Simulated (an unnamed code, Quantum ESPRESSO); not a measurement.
## Mode couplings of TaV in the B2 ordering in a second program

Aim: mode couplings and λ of TaV in the B2 ordering by double-delta sums in Quantum ESPRESSO.

Method: DFT PBE, scalar-relativistic, plane waves, PAW, in the first sound run; inputs show where later runs differ, in the unnamed code and Quantum ESPRESSO 7.5.

The structure was built from a prototype and need not be the compound's stable phase.

## Step 1: The starting structure

The structure is cubic, space group Pm-3m (No. 221). The conventional cell has a = 3.172 Å, b = 3.172 Å, c = 3.172 Å, α = 90.00°, β = 90.00°, γ = 90.00°. Nearest to Ta lie 8 V at 2.75 Å. Nearest to V lie 8 Ta at 2.75 Å. Farther neighbours are not listed.

## Step 2: Relaxing cell and atoms

The structure is brought to rest under this functional.

input.yaml reads:

```yaml
crystal:
  lattice:
    - [3.17163, 0.0, 0.0]
    - [0.0, 3.17163, 0.0]
    - [0.0, 0.0, 3.17163]
  atoms:
    - { symbol: Ta, position: [0.0, 0.0, 0.0] }
    - { symbol: V, position: [0.5, 0.5, 0.5] }
kpoints:
  mp_grid: { grid: [10, 10, 10] }
hamiltonian:
  xc: pbe
scf:
  occupations: { method: gaussian, width: 0.1 }
output:
  forces: true
  stress: true
  eigenvalues: true
relax:
  adjacent_minimum: "off"
  f_tol: 0.005
  max_steps: 80
  cell: { stress_tol: 0.05 }
```

Started as:

```sh
$ dft run input.yaml --threads 4 --pin off --max-ram 8192MiB --backend cpu --events-out ev --progress --plain --runs-dir out
```

Numbers of over 12 decimals in the logs are rounded to 6 here.

What it wrote:

```text
[the first part of the log is left out]
  E_hartree    = 623.094157
  E_xc         = -348.775782
  E_vxc        = -369.240523  (∫ρ·V_xc dr)
  E_paw        = -9509.371410  (= ΣΔE_a)
  E_vpaw       = -310.742921  (= ΣTr[D̂ρ^β])
  E_aug_tail   = 0.000427  (compensation charges beyond the density's cutoff)
  E_ewald      = -2793.317604
  E_smearing   = -0.016949  (= −TS)
  E_closure    = -0.000000  (closes the sum)
  Σ components = -12844.624745   (vs F -12844.624745, Δ=0.00e0)
--- Forces (eV/Å), atoms counted from 1 ---
  atom   1  Ta     0.00000000     0.00000000     0.00000000
  atom   2  V      0.00000000     0.00000000     0.00000000
  max |Σ_I F_I| component: 8.68e-30 eV/Å
--- Stress (GPa, compression-positive) ---
       -0.000931       0.000000       0.000000
        0.000000      -0.000931      -0.000000
        0.000000      -0.000000      -0.000931
  P = ⅓ Tr σ = -0.0009 GPa (-0.009 kbar)
--- Band table (eV; the first three rows and the last of 56) ---
  k-point 0: bands = ["-49.5305", "-46.0114", "-19.8559", "-19.8559", "-19.8559", "-15.9014", "-15.9014", "-15.9014", "10.1710", "14.1394", "14.1394", "18.0140", "18.0140", "18.0140", "20.4321", "20.4321", "22.9113"]
  k-point 1: bands = ["-49.5289", "-46.0112", "-19.8631", "-19.8530", "-19.8530", "-15.9357", "-15.9021", "-15.9021", "10.3827", "14.2534", "14.2865", "17.9959", "17.9959", "18.0887", "20.2165", "20.5075", "22.2673"]
  k-point 2: bands = ["-49.5246", "-46.0105", "-19.8818", "-19.8456", "-19.8456", "-16.0248", "-15.9041", "-15.9041", "10.9834", "14.5914", "14.6602", "17.9672", "17.9672", "18.3027", "19.6178", "20.6892", "21.1233"]
  k-point 55: bands = ["-49.4865", "-45.9928", "-19.9133", "-19.9133", "-19.9133", "-16.1871", "-16.1871", "-16.1871", "15.7149", "15.7149", "15.7149", "16.8455", "16.8455", "16.8455", "19.9724", "19.9724", "23.2786"]
--- Relaxed structure (3 steps of the walk, 2 accepted, 1 SCFs on fresh bases) ---
  F+E_penalty+E_count = -12844.62474468 eV   max|allowed force component| = 4.076e-30 eV/Å   (the final SCF, on the basis selected at the relaxed cell)
  cell:  # Å, volume = 31.8702 Å³
    - [3.170503, 0, 0.0]
    - [0, 3.170503, 0]
    - [0.0, 0, 3.170503]
  atoms:
    - { symbol: Ta, position: [0, 0, 0] }
    - { symbol: V, position: [0.5, 0.5, 0.5] }
```

Elapsed: 2.1 s, on 4 threads of Arm Neoverse V2, shared host; peak memory 0.34 GiB; 7 s of CPU time.

This run has no spin polarisation, although V can carry a moment.

Little changed from the start: no atom moved by 0.005 Å and no cell edge by 0.1 %.

This step gave:

```yaml
pressure: -9.31e-4 GPa
volume_per_atom: 15.94 Å³
metallic_on_mesh: yes
gap_on_the_k_mesh: 0 eV
```

The largest force is now zero by symmetry and the largest stress component 9.3e-4 GPa.

## Step 3: Ground state with pw.x

ph.x needs a tightly converged ground state on the same k mesh; the cell is that of the step before.

This step: DFT PBE, scalar-relativistic, plane waves, GBRV ultrasoft pseudopotentials (Quantum ESPRESSO 7.5).

pw.in reads:

```
 &control
    calculation='scf',
    prefix='x',
    outdir='./tmp',
    pseudo_dir='./pseudo',
    tprnfor=.true.,
    tstress=.true.,
 /
 &system
    ibrav=1,
    celldm(1)=5.99138143,
    nat=2,
    ntyp=2,
    ecutwfc=45.0,
    ecutrho=360.0,
    occupations='smearing',
    smearing='gaussian',
    degauss=0.01469973,
    nbnd=23,
 /
 &electrons
    conv_thr=1.0d-11,
    mixing_beta=0.5,
 /
ATOMIC_SPECIES
 Ta    180.9479  Ta.upf
 V      50.9415  V.upf
ATOMIC_POSITIONS crystal
 Ta     0.000000000   0.000000000   0.000000000
 V      0.500000000   0.500000000   0.500000000
K_POINTS automatic
 6 6 6 0 0 0
```

Started as:

```sh
$ OMP_NUM_THREADS=1 mpirun -n 4 pw.x -nk 4 -in pw.in > pw.x.log
```

What it wrote:

```text
Program PWSCF v.7.5

     This program is part of the open-source Quantum ESPRESSO suite
     for quantum simulation of materials; please cite
         "P. Giannozzi et al., J. Phys.:Condens. Matter 21 395502 (2009);
         "P. Giannozzi et al., J. Phys.:Condens. Matter 29 465901 (2017);
         "P. Giannozzi et al., J. Chem. Phys. 152 154105 (2020);
     in publications or presentations arising from this work. More details at

     G-vector sticks info
     --------------------
     sticks:   dense  smooth     PW     G-vecs:    dense   smooth      PW
     Sum        1033     509    169                24837     8733    1575

     Using Slab Decomposition

     bravais-lattice index     =            1
     lattice parameter (alat)  =       5.9914  a.u.
     unit-cell volume          =     215.0705 (a.u.)^3
     number of atoms/cell      =            2
     number of atomic types    =            2
     number of electrons       =        26.00
     number of Kohn-Sham states=           23
     kinetic-energy cutoff     =      45.0000  Ry
     charge density cutoff     =     360.0000  Ry
     scf convergence threshold =      1.0E-11
     mixing beta               =       0.5000
     number of iterations used =            8  plain     mixing
     Exchange-correlation=  SLA  PW   PBX  PBC
                           (   1   4   3   4   0   0   0)

     celldm(1)=   5.991381  celldm(2)=   0.000000  celldm(3)=   0.000000
     celldm(4)=   0.000000  celldm(5)=   0.000000  celldm(6)=   0.000000

     crystal axes: (cart. coord. in units of alat)
               a(1) = (   1.000000   0.000000   0.000000 )
               a(2) = (   0.000000   1.000000   0.000000 )
               a(3) = (   0.000000   0.000000   1.000000 )

     reciprocal axes: (cart. coord. in units 2 pi/alat)
               b(1) = (  1.000000  0.000000  0.000000 )
               b(2) = (  0.000000  1.000000  0.000000 )
               b(3) = (  0.000000  0.000000  1.000000 )

     PseudoPot. # 1 for Ta read from file:
     ./pseudo/Ta.upf
     Pseudo is Ultrasoft + core correction, Zval = 13.0
     Using radial grid of  921 points,  7 beta functions with:
                l(1) =   0
                l(2) =   0
                l(3) =   1
                l(4) =   1
                l(5) =   2
                l(6) =   2
                l(7) =   3
     Q(r) pseudized with  6 coefficients,  rinner =    1.300   1.300   1.300
                                                       1.300   1.300   1.300
                                                       1.300

     PseudoPot. # 2 for V  read from file:
     ./pseudo/V.upf
     Pseudo is Ultrasoft + core correction, Zval = 13.0
     Using radial grid of  853 points,  6 beta functions with:
                l(1) =   0
                l(2) =   0
                l(3) =   1
                l(4) =   1
                l(5) =   2
                l(6) =   2
     Q(r) pseudized with  8 coefficients,  rinner =    1.100   1.100   1.100
                                                       1.100   1.100

     atomic species   valence    mass     pseudopotential
     Ta               13.00   180.94790     Ta( 1.00)
     V                13.00    50.94150     V ( 1.00)

     48 Sym. Ops., with inversion, found

   Cartesian axes

     site n.     atom                  positions (alat units)
         1        Ta     tau(   1) = (   0.0000000   0.0000000   0.0000000  )
         2        V      tau(   2) = (   0.5000000   0.5000000   0.5000000  )

     number of k points=    20  Gaussian smearing, width (Ry)=  0.0147
                       cart. coord. in units 2pi/alat
        k(    1) = (   0.0000000   0.0000000   0.0000000), wk =   0.0092593
        k(    2) = (   0.0000000   0.0000000   0.1666667), wk =   0.0555556
        k(    3) = (   0.0000000   0.0000000   0.3333333), wk =   0.0555556
        k(    4) = (   0.0000000   0.0000000  -0.5000000), wk =   0.0277778
        k(    5) = (   0.0000000   0.1666667   0.1666667), wk =   0.1111111
        k(    6) = (   0.0000000   0.1666667   0.3333333), wk =   0.2222222
        k(    7) = (   0.0000000   0.1666667  -0.5000000), wk =   0.1111111
        k(    8) = (   0.0000000   0.3333333   0.3333333), wk =   0.1111111
        k(    9) = (   0.0000000   0.3333333  -0.5000000), wk =   0.1111111
        k(   10) = (   0.0000000  -0.5000000  -0.5000000), wk =   0.0277778
        k(   11) = (   0.1666667   0.1666667   0.1666667), wk =   0.0740741
        k(   12) = (   0.1666667   0.1666667   0.3333333), wk =   0.2222222
        k(   13) = (   0.1666667   0.1666667  -0.5000000), wk =   0.1111111
        k(   14) = (   0.1666667   0.3333333   0.3333333), wk =   0.2222222
        k(   15) = (   0.1666667   0.3333333  -0.5000000), wk =   0.2222222
        k(   16) = (   0.1666667  -0.5000000  -0.5000000), wk =   0.0555556
        k(   17) = (   0.3333333   0.3333333   0.3333333), wk =   0.0740741
        k(   18) = (   0.3333333   0.3333333  -0.5000000), wk =   0.1111111
        k(   19) = (   0.3333333  -0.5000000  -0.5000000), wk =   0.0555556
        k(   20) = (  -0.5000000  -0.5000000  -0.5000000), wk =   0.0092593

     Dense  grid:    24837 G-vectors     FFT dimensions: (  40,  40,  40)

     Smooth grid:     8733 G-vectors     FFT dimensions: (  25,  25,  25)

     Initial potential from superposition of free atoms

     starting charge      25.9977, renormalised to      26.0000

     negative rho (up, down):  9.577E-02 0.000E+00
     Starting wfcs are   23 randomized atomic wfcs

     Self-consistent Calculation

     iteration #  1     ecut=    45.00 Ry     beta= 0.50
     Davidson diagonalization with overlap
     ethr =  1.00E-02,  avg # of iterations =  3.8

     Threshold (ethr) on eigenvalues was too large:
     Diagonalizing with lowered threshold

     Davidson diagonalization with overlap
     ethr =  2.81E-04,  avg # of iterations =  1.5

     negative rho (up, down):  9.800E-02 0.000E+00

     total energy              =    -286.94095018 Ry
     estimated scf accuracy    <       0.07588792 Ry

     iteration #  2     ecut=    45.00 Ry     beta= 0.50
     Davidson diagonalization with overlap
     ethr =  2.92E-04,  avg # of iterations =  2.3

     negative rho (up, down):  9.955E-02 0.000E+00

     total energy              =    -286.95324106 Ry
     estimated scf accuracy    <       0.00273678 Ry

     iteration #  3     ecut=    45.00 Ry     beta= 0.50
     Davidson diagonalization with overlap
     ethr =  1.05E-05,  avg # of iterations =  2.1

     negative rho (up, down):  9.971E-02 0.000E+00

     total energy              =    -286.95224259 Ry
     estimated scf accuracy    <       0.01531277 Ry

     iteration #  4     ecut=    45.00 Ry     beta= 0.50
     Davidson diagonalization with overlap
     ethr =  1.05E-05,  avg # of iterations =  1.4

     negative rho (up, down):  1.009E-01 0.000E+00

     total energy              =    -286.95389948 Ry
     estimated scf accuracy    <       0.00055308 Ry

     iteration #  5     ecut=    45.00 Ry     beta= 0.50
     Davidson diagonalization with overlap
     ethr =  2.13E-06,  avg # of iterations =  1.4

     negative rho (up, down):  1.009E-01 0.000E+00

     total energy              =    -286.95392920 Ry
     estimated scf accuracy    <       0.00000197 Ry

     iteration #  6     ecut=    45.00 Ry     beta= 0.50
     Davidson diagonalization with overlap
     ethr =  7.59E-09,  avg # of iterations =  2.0

     negative rho (up, down):  1.009E-01 0.000E+00

     total energy              =    -286.95392943 Ry
     estimated scf accuracy    <       0.00000020 Ry

     iteration #  7     ecut=    45.00 Ry     beta= 0.50
     Davidson diagonalization with overlap
     ethr =  7.86E-10,  avg # of iterations =  2.0

     negative rho (up, down):  1.009E-01 0.000E+00

     total energy              =    -286.95392947 Ry
     estimated scf accuracy    <          9.5E-09 Ry

     iteration #  8     ecut=    45.00 Ry     beta= 0.50
     Davidson diagonalization with overlap
     ethr =  3.66E-11,  avg # of iterations =  1.1

     negative rho (up, down):  1.008E-01 0.000E+00

     total energy              =    -286.95392947 Ry
     estimated scf accuracy    <          1.6E-09 Ry

     iteration #  9     ecut=    45.00 Ry     beta= 0.50
     Davidson diagonalization with overlap
     ethr =  5.98E-12,  avg # of iterations =  2.0

     negative rho (up, down):  1.008E-01 0.000E+00

     total energy              =    -286.95392947 Ry
     estimated scf accuracy    <          1.8E-10 Ry

     iteration # 10     ecut=    45.00 Ry     beta= 0.50
     Davidson diagonalization with overlap
     ethr =  6.79E-13,  avg # of iterations =  2.0

     negative rho (up, down):  1.008E-01 0.000E+00

     End of self-consistent calculation

          k = 0.0000 0.0000 0.0000 (  1045 PWs)   bands (ev):

   -49.5642 -45.9830 -19.8325 -19.8325 -19.8325 -15.9032 -15.9032 -15.9032
    10.1771  14.1654  14.1654  18.0510  18.0510  18.0510  20.4633  20.4633
    22.9479  22.9479  22.9479  26.5942  26.5942  26.5942  34.5066

          k = 0.0000 0.0000 0.1667 (  1101 PWs)   bands (ev):

   -49.5600 -45.9823 -19.8512 -19.8250 -19.8250 -15.9934 -15.9060 -15.9060
    10.7519  14.4795  14.5458  18.0099  18.0099  18.2537  19.8823  20.6546
    21.5381  21.5381  22.6274  25.1003  28.5171  28.5171  33.1213

          k = 0.0000 0.0000 0.3333 (  1089 PWs)   bands (ev):

   -49.5516 -45.9809 -19.8880 -19.8099 -19.8099 -16.1685 -15.9100 -15.9100
    12.2098  15.1318  15.3894  18.0505  18.0505  18.4627  18.7693  19.7937
    19.7937  20.8001  21.8832  23.4318  31.6215  31.6215  32.1107

          k = 0.0000 0.0000-0.5000 (  1108 PWs)   bands (ev):

   -49.5474 -45.9803 -19.9061 -19.8023 -19.8023 -16.2551 -15.9122 -15.9122
    13.4100  14.9554  16.6218  16.9869  18.2968  18.2968  18.9011  18.9011
    19.1409  20.5546  21.4000  23.4121  31.8121  32.7798  33.6651

          k = 0.0000 0.1667 0.1667 (  1103 PWs)   bands (ev):

   -49.5560 -45.9813 -19.8603 -19.8356 -19.8186 -16.0089 -15.9674 -15.9057
    11.2867  14.7347  14.9353  17.5630  17.8164  18.7481  19.9986  20.3764
    20.5004  20.5015  22.9215  26.0125  27.5008  29.6240  33.1326

          k = 0.0000 0.1667 0.3333 (  1104 PWs)   bands (ev):

   -49.5480 -45.9793 -19.8962 -19.8391 -19.8060 -16.1512 -15.9755 -15.9049
    12.6074  15.0982  15.7868  17.3247  17.4784  18.3989  19.1764  19.5420
    20.2503  20.8139  22.5238  24.1595  29.3367  32.0119  32.1495

          k = 0.0000 0.1667-0.5000 (  1098 PWs)   bands (ev):

   -49.5440 -45.9782 -19.9158 -19.8391 -19.7996 -16.2274 -15.9727 -15.9045
    13.7071  14.7568  16.6570  16.8726  17.5719  17.6168  18.9817  19.4187
    20.7395  20.7474  22.0053  23.4836  30.4152  31.4086  32.4258

          k = 0.0000 0.3333 0.3333 (  1095 PWs)   bands (ev):

   -49.5408 -45.9759 -19.9174 -19.8926 -19.7982 -16.1302 -16.0890 -15.8944
    13.3554  14.5964  16.6888  16.9756  17.2840  17.5902  19.3526  20.2490
    20.6080  21.4912  22.9989  24.2436  27.8771  31.2402  33.3189

          k = 0.0000 0.3333-0.5000 (  1090 PWs)   bands (ev):

[...]
20.7090  22.3460  22.7854  23.4395  27.8563  30.7522  31.6235

          k = 0.0000-0.5000-0.5000 (  1092 PWs)   bands (ev):

[...]
20.8689  23.0728  23.0728  23.1286  26.9284  30.8014  30.9199

          k = 0.1667 0.1667 0.1667 (  1093 PWs)   bands (ev):

[...]
20.3027  21.5816  21.5816  27.8676  27.8676  27.9984  33.8961

          k = 0.1667 0.1667 0.3333 (  1103 PWs)   bands (ev):

[...]
20.4801  21.0096  21.9662  25.4061  29.1389  30.4339  32.9066

          k = 0.1667 0.1667-0.5000 (  1090 PWs)   bands (ev):

[...]
20.2376  22.1568  22.2232  23.8312  30.0175  31.2926  31.7886

          k = 0.1667 0.3333 0.3333 (  1104 PWs)   bands (ev):

[...]
20.5006  22.0332  22.2365  25.9714  27.9349  30.7736  31.3934

          k = 0.1667 0.3333-0.5000 (  1098 PWs)   bands (ev):

[...]
20.5638  22.5481  23.5623  24.3317  28.1133  30.1857  31.2251

          k = 0.1667-0.5000-0.5000 (  1092 PWs)   bands (ev):

[...]
21.1709  23.1730  24.1758  24.1758  26.7281  29.4400  31.3830

          k = 0.3333 0.3333 0.3333 (  1088 PWs)   bands (ev):

   -49.5306 -45.9702 -19.8908 -19.8802 -19.8802 -16.1128 -16.1128 -16.0986
    15.0522  15.6949  16.0262  16.0262  16.7661  16.7661  20.2163  20.2163
    21.6346  21.6346  23.4301  28.0800  28.2189  28.2189  30.1461

          k = 0.3333 0.3333-0.5000 (  1088 PWs)   bands (ev):

   -49.5272 -45.9683 -19.9119 -19.8858 -19.8677 -16.1771 -16.1210 -16.0946
    15.0862  15.7115  15.8300  16.4039  16.6612  17.1857  20.0663  20.1072
    21.5923  22.6396  25.1866  25.2606  28.1447  28.9625  29.6451

          k = 0.3333-0.5000-0.5000 (  1080 PWs)   bands (ev):

   -49.5239 -45.9663 -19.9040 -19.9040 -19.8652 -16.1784 -16.1784 -16.1136
    15.1151  15.8745  15.8745  16.0271  17.2652  17.2652  19.9881  20.0761
    22.1734  23.2640  26.0544  26.0544  26.3759  27.1756  30.6689

          k =-0.5000-0.5000-0.5000 (  1088 PWs)   bands (ev):

   -49.5206 -45.9644 -19.8895 -19.8895 -19.8895 -16.1892 -16.1892 -16.1892
    15.7397  15.7397  15.7397  16.8744  16.8744  16.8744  20.0029  20.0029
    23.3102  23.3102  26.1701  27.0061  27.0864  27.0864  27.0864

     the Fermi energy is    17.5349 ev

!    total energy              =    -286.95392947 Ry
     estimated scf accuracy    <          7.5E-13 Ry
     smearing contrib. (-TS)   =      -0.00633636 Ry
     internal energy E=F+TS    =    -286.94759311 Ry

     The total energy is F=E-TS. E is the sum of the following terms:
     one-electron contribution =     -64.75829350 Ry
     hartree contribution      =      45.01423092 Ry
     xc contribution           =     -61.89847354 Ry
     ewald contribution        =    -205.30505699 Ry

     convergence has been achieved in  10 iterations

     negative rho (up, down):  1.008E-01 0.000E+00

     Forces acting on atoms (cartesian axes, Ry/au):

     atom    1 type  1   force =     0.00000000    0.00000000    0.00000000
     atom    2 type  2   force =     0.00000000    0.00000000    0.00000000

     Total force =     0.000000     Total SCF correction =     0.000000

     Computing stress (Cartesian axis) and pressure

     negative rho (up, down):  1.008E-01 0.000E+00
          total   stress  (Ry/bohr**3)                   (kbar)     P=       -8.40
  -0.00005709   0.00000000   0.00000000           -8.40        0.00        0.00
   0.00000000  -0.00005709   0.00000000            0.00       -8.40        0.00
   0.00000000   0.00000000  -0.00005709            0.00        0.00       -8.40

     Writing all to output data dir ./tmp/x.save/ :
     XML data file, charge density, pseudopotentials, collected wavefunctions

   JOB DONE.
```

This step gave:

| Property | Result |
| --- | --- |
| pressure | -0.8400 GPa |

With these potentials, mesh and smearing the cell is at -0.84 GPa.

[end of part 1 of 5]

[Logs are printed without paths, hosts, clocks, repeated set-up lines and the standing remarks that a program may print on its own settings, such as how far it seeks lower states.]

[Hosts, paths, dates, database ids (printed as entryN), source tags and the programs' standing remarks are cut or masked in the printed files.]
